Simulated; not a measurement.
Te2Pt (1T monolayer), computed twice by G0W0.

The cell holds 3 atoms: 1 Pt and 2 Te. Cell: a = 4.027 Å, b = 4.027 Å, c = 28.700 Å, α = 90.0°, β = 90.0°, γ = 120.0°. Vacuum lies along c.

```xyz
3
Lattice="4.0267 0.0000 0.0000 -2.0134 3.4872 0.0000 0.0000 0.0000 28.7000" Properties=species:S:1:pos:R:3
Pt    0.0000    0.0000   14.3500
Te    0.0000    2.3248   15.7369
Te    2.0134    1.1624   12.9631
```

The structure was relaxed with PBE. The runs that relaxed it are not among those shown. Spin-orbit coupling is left out unless a run names it.

The first (start PBE, 6×6×1 mesh, 781 empty bands, screening to 90 eV, PAW set soft_1 files; 4 threads of Arm Neoverse V1, shared host) gave, on its mesh: starting gap 1.00 eV, G0W0 gap 1.62 eV, mean of 1 + 4πα/V (set by the cell height) 4.70, 11 min.

The second changes empty bands from 781 to 128 and screening cutoff (eV) from 90.0 to 27.0. What does it give?

It gave: starting gap 1.00 eV, G0W0 gap 1.42 eV, mean of 1 + 4πα/V (set by the cell height) 4.90, 37 s. The G0W0 gap moves by −0.20 eV, +0.00 eV from the start and −0.20 eV from the correction. Σc changes by +0.63 eV at the valence top and +0.44 eV at the conduction bottom, and Σx − Vxc between them by +0.0001 eV.

Limits: not at the basis limit; coarse mesh for a sheet; no spin polarisation; d states lean on the start; no spin-orbit coupling.

[Paths, hosts, dates, memory and timing lines, banners, echoed tables and standing remarks are left out of the program output.]

[Logs are printed without paths, hosts, clocks, repeated set-up lines and the standing remarks that a program may print on its own settings, such as how far it seeks lower states.]

[Runs of the session that timed out or met a known fault of the program may be left out.]

[Cells called generated may have been cut or substituted from an entry of the Crystallography Open Database or the Materials Project.]

[Hosts, paths, dates, database ids (printed as entryN), source tags and the programs' standing remarks are cut or masked in the printed files.]
